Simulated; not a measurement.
## Decaying states in the gap of KScSeO

Wanted: the relaxed cell of KScSeO, its band edges and its decay constants. It is built by putting Se for part of the O in the KScO2 structure of space group R-3m, with the volume rescaled by atomic radii. The parent structure comes from the Materials Project.

Main program and level: unnamed code; PBE DFT, plane waves, PAW files, in the first sound run; inputs show where later runs differ.

The structure was built from a prototype and need not be the compound's stable phase.

### 1. Set-up

Symmetry: R3m, No. 160, trigonal system. The conventional cell has a = 3.378 Å, b = 3.378 Å, c = 19.214 Å, α = 90.00°, β = 90.00°, γ = 120.00°. Nearest to K lie 3 Se at 2.84 Å and 3 O at 2.84 Å. Nearest to Sc lie 3 Se at 2.26 Å and 3 O at 2.26 Å. Nearest to Se lie 3 Sc at 2.26 Å and 3 K at 2.84 Å. Nearest to O lie 3 Sc at 2.26 Å and 3 K at 2.84 Å. It derives from KScO2. Se for part of the O in the KScO2 structure of space group R-3m. Farther neighbours and most contacts between anions are not listed.

### 2. Cell and atoms at rest

The substituted atoms don't fit the parent's cell, so cell and atoms relax together. A small smearing keeps the run stable in case the gap closes on the way.

input.yaml reads:

```yaml
crystal:
  lattice:
    - [1.6888630087, 0.9750655127, 6.4045548239]
    - [-1.6888630087, 0.9750655127, 6.4045548239]
    - [0.0, -1.9501310254, 6.4045548239]
  atoms:
    - { symbol: K, position: [0.0, 0.0, 0.0] }
    - { symbol: Sc, position: [0.5, 0.5, 0.5] }
    - { symbol: Se, position: [0.77382971, 0.77382971, 0.77382971] }
    - { symbol: O, position: [0.22617029, 0.22617029, 0.22617029] }
kpoints:
  mp_grid: { grid: [8, 8, 8] }
scf:
  occupations: { method: gaussian, width: 0.03 }
hamiltonian:
  xc: pbe
output:
  forces: true
  stress: true
relax:
  f_tol: 0.02
  max_steps: 60
  cell: {}
```

Launch:

```
> dft run input.yaml --threads 2 --pin off --max-ram 4096MiB --backend cpu --events-out ev --progress --plain --runs-dir out
```

Numbers of over 12 decimals in the logs are rounded to 6 here.

Output:

```text
basis.fft_grid_basis auto: the FFT boxes are laid along the combinations [[1, 0, -1], [0, 1, -1], [0, 0, 1]] of the cell's own vectors, 3.378, 3.378 and 6.695 Å long. The dense box has 24×24×45 points. Along the cell's own vectors, as sized, it would have 45×45×45, 3.52 times as many. Of the 6 symmetry operations that the crystal satisfies within crystal.symmetry.tolerance (time reversal apart; of a slab, those that  [...]
Engine: dft, x86_64-unknown-linux-gnu
Pseudopotentials: kind: paw
Pseudopotential: K, paw, valence charge 9, recommended cutoff 420 eV (normal), K.paw
Pseudopotential: Sc, paw, valence charge 11, recommended cutoff 420 eV (normal), Sc.paw
Pseudopotential: Se, paw, valence charge 16, recommended cutoff 420 eV (normal), Se.paw
Pseudopotential: O, paw, valence charge 6, recommended cutoff 420 eV (normal), O.paw
Functional definition: PBE
  parameter kappa = 0.804
  parameter beta = 0.066725
  exchange = pbe_x(kappa = kappa, mu = beta*pi^2/3)
  correlation = pbe_c(beta = beta)
Crystal: 4 atoms, lattice volume = 63.280 Å³
Basis set: ecut = 420 eV, 1245 PW (Γ), FFT grids on a1−a3, a2−a3, a3, exchange–correlation on 48×48×90 points (8 copies of the dense FFT grid, shifted against one another)
Bands: 26, of which v1, the nominal top of the filled ones, is band 21 counted from 1 (20 counted from 0)
Symmetry: 6 space group operations
Space group: R3m (ITA 160), of the structure as read, at distance tolerance 4.0e-5 Å
k-points: 65 of 512 (time reversal used)
Non-local potential: K, projectors of the file, l = 0: 3, l = 1: 2, l = 2: 2
Non-local potential: Sc, projectors of the file, l = 0: 3, l = 1: 2, l = 2: 3, l = 3: 1
Non-local potential: Se, projectors of the file, l = 0: 2, l = 1: 2, l = 2: 3, l = 3: 1
Non-local potential: O, projectors of the file, l = 0: 2, l = 1: 2, l = 2: 1
PAW form: soft (Blöchl's): semilocal exchange-correlation on the pseudo side does not see the compensation charge
PAW one-centre angular grid: K, 110 points (default); XC on 64 Gauss nodes
PAW one-centre angular grid: Sc, 590 points (default); XC on 64 Gauss nodes
PAW one-centre angular grid: Se, 590 points (default); XC on 64 Gauss nodes
PAW one-centre angular grid: O, 110 points (default); XC on 64 Gauss nodes
Initial density: superposition of atomic densities (neutral atoms: chi_scale 0, normalization atom), corrected by the library's trained network
Initial wavefunctions: pseudopotential atomic-orbital guess
Functional: x = pbe(κ = 0.804, μ = 0.219515), c = pbe(β = 0.066725)
SCF iter   1: F=—  HF=-9712.513703 eV  |F-HF|=—  |Δ(HF+E_count)|=         —  Δρ=2.96e-3  dr2=6.70e-3  ethr=1.77e-3  ⟨swp⟩=6.3  Hψ=7694  notcnv=0
preconditioner: auto → Resta (q_TF=auto, 2.548 Å⁻¹)  ε∞=4.4  [insulator: Δε(μ)=1.767 eV  Ē_g=11.812 eV  σ=0.030 eV  W_gap=1.00  n_scr=22 (ndim 8)  ℏωp=21.9 eV  f_vac=0.037  D(μ)=0.00/eV (n_scr^D=0)  ε∞_Penn≈4.4]
SCF iter   2: F=—  HF=-9712.513247 eV  |F-HF|=—  |Δ(HF+E_count)|=   4.56e-4  Δρ=1.38e-3  dr2=1.15e-3  ethr=1.59e-5  ⟨swp⟩=2.2  Hψ=2924  notcnv=0  defer=65
SCF iter   3: F=—  HF=-9712.513378 eV  |F-HF|=—  |Δ(HF+E_count)|=   1.31e-4  Δρ=7.15e-4  dr2=2.93e-4  ethr=2.74e-6  ⟨swp⟩=2.1  Hψ=2057  notcnv=0  defer=65
SCF iter   4: F=—  HF=-9712.513417 eV  |F-HF|=—  |Δ(HF+E_count)|=   3.90e-5  Δρ=3.80e-4  dr2=8.72e-5  ethr=6.98e-7  ⟨swp⟩=2.0  Hψ=2340  notcnv=0  defer=65
SCF iter   5: F=—  HF=-9712.513471 eV  |F-HF|=—  |Δ(HF+E_count)|=   5.39e-5  Δρ=1.02e-4  dr2=5.75e-6  ethr=2.08e-7  ⟨swp⟩=2.0  Hψ=2340  notcnv=0  defer=65
SCF iter   6: F=—  HF=-9712.513475 eV  |F-HF|=—  |Δ(HF+E_count)|=   3.80e-6  Δρ=2.07e-5  dr2=3.30e-7  ethr=1.37e-8  ⟨swp⟩=2.0  Hψ=2340  notcnv=0  defer=65
SCF iter   7: F=-9712.513475 eV  HF=-9712.513475 eV  |F-HF|=1.38e-8  |Δ(HF+E_count)|=   2.33e-7  Δρ=7.06e-6  dr2=3.89e-8  ethr=2.38e-10  ⟨swp⟩=4.3  Hψ=5967  notcnv=0
SCF 1 converged in 7 iterations: F = -9712.513475 eV  dr2 = 3.89e-8
  greatest PAW one-centre occupation: 1.000 electrons in one spin orbital (limit 2), on the Se atom at site 2 (counted from 0), in its partial waves of l = 2
relax step   1: F+E_penalty+E_count = -9712.51347483 eV  Δ(F+E_penalty+E_count) = +0.000e0 eV  max|allowed force component| = 9.127e0 eV/Å  Δτ_max = 0.0000 Å  P = +35.577 GPa  Ω = 63.280 Å³  (7 SCF iters, dr2 threshold 1.00e-7 eV, accepted)
Crystal: 4 atoms, lattice volume = 68.436 Å³
Basis set: ecut = 420 eV, 1317 PW (Γ), FFT grids on a1−a3, a2−a3, a3, exchange–correlation on 48×48×90 points (8 copies of the dense FFT grid, shifted against one another)
Initial density: handed on by an earlier stage of this run
Initial wavefunctions: those handed on with the density
iter 1 solved again at ethr=1.24e-3 eV; its pass at ethr=3.10e-3 eV (dr2=5.20e-1 eV) is discarded
SCF iter   1: F=—  HF=-9715.127084 eV  |F-HF|=—  |Δ(HF+E_count)|=         —  Δρ=2.43e-2  dr2=5.21e-1  ethr=1.24e-3  ⟨swp⟩=1.0  Hψ=10354  notcnv=0
preconditioner: auto → Resta (q_TF=auto, 2.515 Å⁻¹)  ε∞=4.2  [insulator: Δε(μ)=1.346 eV  Ē_g=11.703 eV  σ=0.030 eV  W_gap=1.00  n_scr=22 (ndim 8)  ℏωp=21.1 eV  f_vac=0.037  D(μ)=0.00/eV (n_scr^D=0)  ε∞_Penn≈4.2]
SCF iter   2: F=—  HF=-9715.019499 eV  |F-HF|=—  |Δ(HF+E_count)|=   1.08e-1  Δρ=1.10e-2  dr2=6.36e-2  ethr=1.24e-3  ⟨swp⟩=2.2  Hψ=2541  notcnv=0
SCF iter   3: F=—  HF=-9715.008141 eV  |F-HF|=—  |Δ(HF+E_count)|=   1.14e-2  Δρ=4.61e-3  dr2=1.80e-2  ethr=1.51e-4  ⟨swp⟩=2.0  Hψ=3185  notcnv=0  defer=65
SCF iter   4: F=—  HF=-9715.005686 eV  |F-HF|=—  |Δ(HF+E_count)|=   2.46e-3  Δρ=1.41e-3  dr2=8.10e-4  ethr=4.30e-5  ⟨swp⟩=2.1  Hψ=2388  notcnv=0  defer=65
SCF iter   5: F=—  HF=-9715.005752 eV  |F-HF|=—  |Δ(HF+E_count)|=   6.62e-5  Δρ=2.84e-4  dr2=5.25e-5  ethr=1.93e-6  ⟨swp⟩=2.0  Hψ=2925  notcnv=0  defer=65
SCF iter   6: F=—  HF=-9715.005734 eV  |F-HF|=—  |Δ(HF+E_count)|=   1.74e-5  Δρ=1.29e-4  dr2=9.19e-6  ethr=1.25e-7  ⟨swp⟩=2.0  Hψ=2948  notcnv=0  defer=65
SCF iter   7: F=—  HF=-9715.005741 eV  |F-HF|=—  |Δ(HF+E_count)|=   6.83e-6  Δρ=4.38e-5  dr2=1.68e-6  ethr=2.19e-8  ⟨swp⟩=2.0  Hψ=2802  notcnv=0  defer=65
SCF iter   8: F=-9715.005742 eV  HF=-9715.005742 eV  |F-HF|=2.11e-8  |Δ(HF+E_count)|=   9.97e-7  Δρ=1.29e-5  dr2=1.09e-7  ethr=9.52e-10  ⟨swp⟩=4.5  Hψ=6212  notcnv=0
SCF 2 converged in 8 iterations: F = -9715.005742 eV  dr2 = 1.09e-7
relax step   2: F+E_penalty+E_count = -9715.00574221 eV  Δ(F+E_penalty+E_count) = -2.492e0 eV  max|allowed force component| = 3.005e0 eV/Å  Δτ_max = 0.1948 Å  P = +14.274 GPa  Ω = 68.436 Å³  energy of the carried Pulay correction = -6.270e-3 eV  (8 SCF iters, dr2 threshold 4.00e-7 eV, accepted)
Crystal: 4 atoms, lattice volume = 72.706 Å³
Basis set: ecut = 420 eV, 1415 PW (Γ), FFT grids on a1−a3, a2−a3, a3, exchange–correlation on 48×48×90 points (8 copies of the dense FFT grid, shifted against one another)
iter 1 solved again at ethr=1.13e-4 eV; its pass at ethr=3.10e-3 eV (dr2=4.76e-2 eV) is discarded
SCF iter   1: F=—  HF=-9715.519378 eV  |F-HF|=—  |Δ(HF+E_count)|=         —  Δρ=8.63e-3  dr2=4.77e-2  ethr=1.13e-4  ⟨swp⟩=1.8  Hψ=10714  notcnv=0
preconditioner: auto → Resta (q_TF=auto, 2.490 Å⁻¹)  ε∞=4.2  [insulator: Δε(μ)=1.040 eV  Ē_g=11.413 eV  σ=0.030 eV  W_gap=1.00  n_scr=22 (ndim 8)  ℏωp=20.4 eV  f_vac=0.040  D(μ)=0.00/eV (n_scr^D=0)  ε∞_Penn≈4.2]
SCF iter   2: F=—  HF=-9715.510920 eV  |F-HF|=—  |Δ(HF+E_count)|=   8.46e-3  Δρ=4.31e-3  dr2=7.84e-3  ethr=1.13e-4  ⟨swp⟩=3.2  Hψ=2927  notcnv=0
SCF iter   3: F=—  HF=-9715.510337 eV  |F-HF|=—  |Δ(HF+E_count)|=   5.83e-4  Δρ=2.05e-3  dr2=2.39e-3  ethr=1.87e-5  ⟨swp⟩=2.1  Hψ=2764  notcnv=0  defer=1
SCF iter   4: F=—  HF=-9715.510388 eV  |F-HF|=—  |Δ(HF+E_count)|=   5.05e-5  Δρ=5.21e-4  dr2=1.59e-4  ethr=5.70e-6  ⟨swp⟩=2.0  Hψ=3206  notcnv=0  defer=1
SCF iter   5: F=—  HF=-9715.510388 eV  |F-HF|=—  |Δ(HF+E_count)|=   3.83e-8  Δρ=1.12e-4  dr2=1.01e-5  ethr=3.79e-7  ⟨swp⟩=2.0  Hψ=3045  notcnv=0  defer=1
SCF iter   6: F=—  HF=-9715.510391 eV  |F-HF|=—  |Δ(HF+E_count)|=   2.82e-6  Δρ=4.83e-5  dr2=1.38e-6  ethr=2.41e-8  ⟨swp⟩=2.0  Hψ=2990  notcnv=0  defer=1
SCF iter   7: F=-9715.510392 eV  HF=-9715.510392 eV  |F-HF|=4.17e-9  |Δ(HF+E_count)|=   1.51e-6  Δρ=1.60e-5  dr2=2.15e-7  ethr=9.52e-10  ⟨swp⟩=5.0  Hψ=6896  notcnv=0
SCF 3 converged in 7 iterations: F = -9715.510392 eV  dr2 = 2.15e-7
relax step   3: F+E_penalty+E_count = -9715.51039206 eV  Δ(F+E_penalty+E_count) = -5.046e-1 eV  max|allowed force component| = 4.319e-1 eV/Å  Δτ_max = 0.0853 Å  P = +4.947 GPa  Ω = 72.706 Å³  energy of the carried Pulay correction = -1.110e-2 eV  (7 SCF iters, dr2 threshold 4.00e-7 eV, accepted)
[... from here on, the SCF cycles and remarks between the steps are left out ...]
relax step   4: F+E_penalty+E_count = -9715.55838648 eV  Δ(F+E_penalty+E_count) = -4.799e-2 eV  max|allowed force component| = 4.048e-1 eV/Å  Δτ_max = 0.0168 Å  P = -0.695 GPa  Ω = 77.964 Å³  energy of the carried Pulay correction = -1.666e-2 eV  (7 SCF iters, dr2 threshold 4.00e-7 eV, accepted)
relax step   5: F+E_penalty+E_count = -9715.56587519 eV  Δ(F+E_penalty+E_count) = -7.489e-3 eV  max|allowed force component| = 4.281e-1 eV/Å  Δτ_max = 0.0444 Å  P = -0.377 GPa  Ω = 77.341 Å³  energy of the carried Pulay correction = -1.602e-2 eV  (7 SCF iters, dr2 threshold 4.00e-7 eV, accepted)
relax step   6: F+E_penalty+E_count = -9715.57415807 eV  Δ(F+E_penalty+E_count) = -8.283e-3 eV  max|allowed force component| = 2.885e-2 eV/Å  Δτ_max = 0.0201 Å  P = -0.069 GPa  Ω = 77.004 Å³  energy of the carried Pulay correction = -1.568e-2 eV  (6 SCF iters, dr2 threshold 4.00e-7 eV, accepted)
relax step   7: F+E_penalty+E_count = -9715.57445620 eV  Δ(F+E_penalty+E_count) = -2.981e-4 eV  max|allowed force component| = 7.938e-3 eV/Å  Δτ_max = 0.0055 Å  P = -0.009 GPa  Ω = 76.922 Å³  energy of the carried Pulay correction = -1.559e-2 eV  (6 SCF iters, dr2 threshold 5.20e-8 eV, accepted)
relax step   8: F+E_penalty+E_count = -9715.61849619 eV  Δ(F+E_penalty+E_count) = -4.404e-2 eV  max|allowed force component| = 7.049e-3 eV/Å  Δτ_max = 0.0000 Å  P = +0.749 GPa  Ω = 76.922 Å³  stress off target by 9.67e-1 GPa  SCF on the basis re-selected at this cell (its energy is not comparable with the rows above)  (9 SCF iters)
relax step   9: F+E_penalty+E_count = -9715.61792924 eV  Δ(F+E_penalty+E_count) = +5.669e-4 eV  max|allowed force component| = 3.471e-2 eV/Å  Δτ_max = 0.0104 Å  P = -0.309 GPa  Ω = 78.281 Å³  energy of the carried Pulay correction = -1.513e-3 eV  (6 SCF iters, dr2 threshold 4.00e-7 eV, accepted)
relax step  10: F+E_penalty+E_count = -9715.61989174 eV  Δ(F+E_penalty+E_count) = -1.962e-3 eV  max|allowed force component| = 3.064e-3 eV/Å  Δτ_max = 0.0044 Å  P = +0.009 GPa  Ω = 77.857 Å³  energy of the carried Pulay correction = -1.008e-3 eV  (5 SCF iters, dr2 threshold 4.00e-7 eV, accepted)
iter 1 solved again at ethr=5.40e-8 eV; its pass at ethr=3.10e-3 eV (dr2=2.27e-5 eV) is discarded
SCF iter   1: F=—  HF=-9715.619915 eV  |F-HF|=—  |Δ(HF+E_count)|=         —  Δρ=2.50e-4  dr2=1.97e-6  ethr=5.40e-8  ⟨swp⟩=3.1  Hψ=11369  notcnv=0
preconditioner: auto → Resta (q_TF=auto, 2.462 Å⁻¹)  ε∞=4.2  [insulator: Δε(μ)=1.150 eV  Ē_g=11.088 eV  σ=0.030 eV  W_gap=1.00  n_scr=22 (ndim 8)  ℏωp=19.7 eV  f_vac=0.047  D(μ)=0.00/eV (n_scr^D=0)  ε∞_Penn≈4.2]
SCF iter   2: F=—  HF=-9715.620620 eV  |F-HF|=—  |Δ(HF+E_count)|=   7.04e-4  Δρ=1.27e-4  dr2=6.13e-7  ethr=4.69e-9  ⟨swp⟩=2.0  Hψ=2439  notcnv=0
SCF iter   3: F=—  HF=-9715.620840 eV  |F-HF|=—  |Δ(HF+E_count)|=   2.20e-4  Δρ=4.61e-5  dr2=1.75e-7  ethr=1.46e-9  ⟨swp⟩=2.0  Hψ=2364  notcnv=0
SCF iter   4: F=—  HF=-9715.620870 eV  |F-HF|=—  |Δ(HF+E_count)|=   3.06e-5  Δρ=4.38e-6  dr2=1.90e-8  ethr=4.16e-10  ⟨swp⟩=2.0  Hψ=2355  notcnv=0
SCF iter   5: F=—  HF=-9715.620870 eV  |F-HF|=—  |Δ(HF+E_count)|=   3.05e-9  Δρ=2.78e-6  dr2=5.34e-9  ethr=4.52e-11  ⟨swp⟩=2.0  Hψ=2125  notcnv=0
SCF iter   6: F=—  HF=-9715.620870 eV  |F-HF|=—  |Δ(HF+E_count)|=   6.40e-8  Δρ=8.03e-7  dr2=6.92e-10  ethr=1.27e-11  ⟨swp⟩=2.1  Hψ=2288  notcnv=0
SCF iter   7: F=-9715.620870 eV  HF=-9715.620870 eV  |F-HF|=6.73e-11  |Δ(HF+E_count)|=   2.22e-9  Δρ=1.62e-7  dr2=2.75e-11  ethr=1.00e-12  ⟨swp⟩=2.8  Hψ=6664  notcnv=0
SCF 11 converged in 7 iterations: F = -9715.620870 eV  dr2 = 2.75e-11
relax step  11: F+E_penalty+E_count = -9715.62087029 eV  Δ(F+E_penalty+E_count) = -9.786e-4 eV  max|allowed force component| = 2.759e-3 eV/Å  Δτ_max = 0.0000 Å  P = +0.013 GPa  Ω = 77.857 Å³  stress off target by 1.71e-2 GPa  SCF on the basis re-selected at this cell (its energy is not comparable with the rows above)  (7 SCF iters)
basis re-selected at this cell: Δ(F+E_penalty+E_count) = -9.786e-4 eV, ΔP = +0.004 GPa vs the last step (what re-selecting the basis moved, of the pressure what is left beyond the Pulay correction that the steps carried, after the strain that the cell walked since its last selection, with what the two solves' SCF thresholds leave and, on support functions, any second-order correction that the steps lacked; it is no m [...]
SCF converged after 7 iterations
Free energy (F): -9715.620870 eV
Harris-Foulkes:  -9715.620870 eV  (|F-HF|=6.73e-11)
Internal energy: -9715.620870 eV  (E = F + TS)
E sigma→0 (E₀):  -9715.620870 eV
Fermi energy:    9.453867 eV
--- Per-component energies (eV) ---
  E_band       = -607.217085
  E_kinetic    = 811.601502
  E_local      = -4402.464005  (includes V_loc(G=0)·N_el)
  E_nonlocal   = -456.518369
  E_hartree    = 1944.574303
  E_xc         = -421.146233
  E_vxc        = -491.202228  (∫ρ·V_xc dr)
  E_paw        = -3804.261817  (= ΣΔE_a)
  E_vpaw       = 42.215586  (= ΣTr[D̂ρ^β])
  E_aug_tail   = 0.001844  (compensation charges beyond the density's cutoff)
  E_ewald      = -3387.408096
  E_smearing   = -0.000000  (= −TS)
  E_closure    = -0.000000  (closes the sum)
  Σ components = -9715.620870   (vs F -9715.620870, Δ=0.00e0)
--- Forces (eV/Å), atoms counted from 1 ---
  atom   1  K     -0.00000000    -0.00000000     0.00019752
  atom   2  Sc     0.00000000     0.00000000    -0.00275933
  atom   3  Se    -0.00000000     0.00000000     0.00162867
  atom   4  O      0.00000000    -0.00000000     0.00093242
  max |Σ_I F_I| component: 7.22e-7 eV/Å
--- Stress (GPa, compression-positive) ---
        0.017080       0.000000      -0.000000
        0.000000       0.017080       0.000000
       -0.000000       0.000000       0.004592
  P = ⅓ Tr σ = 0.0129 GPa (0.129 kbar)
--- Relaxed structure (9 steps of the walk, 9 accepted, 2 SCFs on fresh bases) ---
  F+E_penalty+E_count = -9715.62087029 eV   max|allowed force component| = 2.759e-3 eV/Å   (the final SCF, on the basis selected at the relaxed cell)
  cell:  # Å, volume = 77.8569 Å³
    - [1.787595, 1.032068, 7.033448]
    - [-1.787595, 1.032068, 7.033448]
    - [0, -2.064137, 7.033448]
  atoms:
    - { symbol: K, position: [-0.010669, -0.010669, -0.010669] }
    - { symbol: Sc, position: [0.515265, 0.515265, 0.515265] }
    - { symbol: Se, position: [0.768633, 0.768633, 0.768633] }
    - { symbol: O, position: [0.226770, 0.226770, 0.226770] }
```

Elapsed: 26 s, on 2 threads of Intel Xeon 6975P-C (Granite Rapids), shared host; peak memory 0.51 GiB; 51 s of CPU time.

Relaxation path:

| step | energy less that of the first step (eV) | largest force component (eV/Å) | pressure (GPa) | volume (Å³) |
| --- | --- | --- | --- | --- |
| 1 | 0.0000 | 9.1273 | 35.58 | 63.28 |
| 2 | -2.4923 | 3.0045 | 14.27 | 68.44 |
| 3 | -2.9969 | 0.4319 | 4.95 | 72.71 |
| 4 | -3.0449 | 0.4048 | -0.70 | 77.96 |
| 5 | -3.0524 | 0.4281 | -0.38 | 77.34 |
| 6 | -3.0607 | 0.0288 | -0.07 | 77.00 |
| 7 | -3.0610 | 0.0079 | -0.01 | 76.92 |
| 8* | -3.1050 | 0.0070 | 0.75 | 76.92 |
| 9 | -3.1045 | 0.0347 | -0.31 | 78.28 |
| 10 | -3.1064 | 0.0031 | 0.01 | 77.86 |
| 11* | -3.1074 | 0.0028 | 0.01 | 77.86 |

Relaxation steps marked * repeat the geometry before them on a plane-wave basis chosen anew for their cell, so energy and pressure can jump there.

The run keeps the 6 symmetry operations that it works with, so distortions that break them were not tested.

| conventional cell, symmetrised | before | after | change |
| --- | --- | --- | --- |
| a (Å) | 3.378 | 3.575 | +5.8 % |
| b (Å) | 3.378 | 3.575 | +5.8 % |
| c (Å) | 19.214 | 21.100 | +9.8 % |
| volume (Å³/atom) | 15.82 | 19.46 | +23.0 % |

The atoms that moved most (Å, as changes of fractional coordinates times the final cell):

| atom | dx | dy | dz | length |
| --- | --- | --- | --- | --- |
| Sc2 | 0.000 | 0.000 | 0.322 | 0.322 |
| K1 | 0.000 | 0.000 | -0.225 | 0.225 |
| Se3 | 0.000 | 0.000 | -0.110 | 0.110 |
| O4 | 0.000 | 0.000 | 0.013 | 0.013 |

Final coordinates:

```cif
data_structure
_symmetry_space_group_name_H-M 'P 1'
_symmetry_Int_Tables_number 1
_cell_length_a 7.3301
_cell_length_b 7.3301
_cell_length_c 7.3301
_cell_angle_alpha 28.230
_cell_angle_beta 28.230
_cell_angle_gamma 28.230
_cell_volume 77.86
loop_
_atom_site_label
_atom_site_type_symbol
_atom_site_fract_x
_atom_site_fract_y
_atom_site_fract_z
_atom_site_occupancy
K1 K 0.98933 0.98933 0.98933 1
Sc2 Sc 0.51527 0.51527 0.51527 1
Se3 Se 0.76863 0.76863 0.76863 1
O4 O 0.22677 0.22677 0.22677 1
```

Numbers from this step:

```yaml
free_energy: -9715.6209 eV
fermi_energy: 9.454 eV
pressure: 0.01292 GPa
```

The largest force component on a free atom ends at 0.0028 eV/Å.

(Part 1 of 3 ends here.)

[Logs are printed without paths, hosts, clocks, repeated set-up lines and the standing remarks that a program may print on its own settings, such as how far it seeks lower states.]

[Hosts, paths, dates, database ids (printed as entryN), source tags and the programs' standing remarks are cut or masked in the printed files.]
